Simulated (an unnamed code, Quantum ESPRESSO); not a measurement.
# ZrO2 (001), fluorite: biaxial strain and the free axis

A thin film takes the in-plane lattice of its substrate and is free along the normal. How do the free axis and the stress follow the misfit? The strained cell has c along the film normal; unstrained it is a = 3.5793 Å, b = 3.5793 Å, c = 5.0618 Å, α = 90.00°, β = 90.00°, γ = 90.00°, with 6 atoms. The symmetry of the cell is held, so distortions that would lower it, which this phase may prefer, aren't tested.

Calculated with Quantum ESPRESSO 7.5, PBEsol, PseudoDojo 0.4.1 norm-conserving potentials, cutoff 1170 eV, Fermi–Dirac smearing 0.02 eV, k-mesh 8×8×6, no spin polarisation, no spin-orbit coupling.

Relaxed positions at 0 %:

```
atom       x       y       z
  Zr  0.0000  0.0000  0.0000
  Zr  0.5000  0.5000  0.5000
   O  0.5000  0.0000  0.2500
   O  0.5000  0.0000  0.7500
   O  0.0000  0.5000  0.7500
   O  0.0000  0.5000  0.2500
```

| ε∥ (%) | a (Å) | c (Å) | ε⊥ (%) | σ (GPa, tension positive) |
| --- | --- | --- | --- | --- |
| −3 | 3.4719 | 5.1264 | 1.276 | −20.50 |
| −2 | 3.5077 | 5.1036 | 0.824 | −13.20 |
| 0 | 3.5793 | 5.0618 | 0.000 | 0.01 |
| 1 | 3.6151 | 5.0427 | −0.377 | 5.97 |
| 2 | 3.6509 | 5.0250 | −0.727 | 11.51 |
| 3 | 3.6867 | 5.0086 | −1.052 | 16.66 |

**Question.** Fit both responses and give the free strain and the stress at −1 %, a row left out above.

Least squares with y = y0 + y1 ε + y2 ε² (ε in %) gives ε⊥ = −0.001 + (−0.3879) ε + (0.0125) ε² and σ = 0.01 + (6.188) ε + (−0.214) ε² GPa. The linear terms put the ratio of free to applied strain at −0.388 and the biaxial modulus at 619 GPa.

At −1 % the free strain comes out as 0.399 %. The run itself gives 0.398 %, so the estimate misses by 0.001 %, a rounding's worth.

The stress comes out as −6.40 GPa. The run itself gives −6.37 GPa, so the estimate misses by 0.03 GPa; the fitted rows themselves lie up to 0.03 GPa off the law.

For a cubic crystal strained in (001), ε⊥/ε∥ = −R with R = 2C12/C11, the modulus is C11 + C12 − 2C12²/C11 = C11(1 + R/2 − R²/2), so C11 = 553 GPa and C12 = 107 GPa.

The negative ε² term means that the crystal stiffens in compression and softens in tension.

The same fit over all rows at other levels or in other programs gives the strain ratio = −0.389 with PBEsol (unnamed code) and −0.388 with PBEsol (Quantum ESPRESSO, GBRV).

Measured cost of this study's runs, whether or not they are used above (PBEsol, ZrO2), on shared hosts:

| program | run | atoms | k-mesh | cutoff | hardware | runs | wall time |
| --- | --- | --- | --- | --- | --- | --- | --- |
| unnamed code | cell relaxation | 3 | 9×9×9 | 600 eV | 4 threads of Arm Neoverse V2 | 1 | 2.4 s |
| unnamed code | cell relaxation and bands | 6 | 8×8×6 | 600 eV | 4 threads of Arm Neoverse V2 | 7 | 8.8 to 15 s each |

[Logs are printed without paths, hosts, clocks, repeated set-up lines and the standing remarks that a program may print on its own settings, such as how far it seeks lower states.]
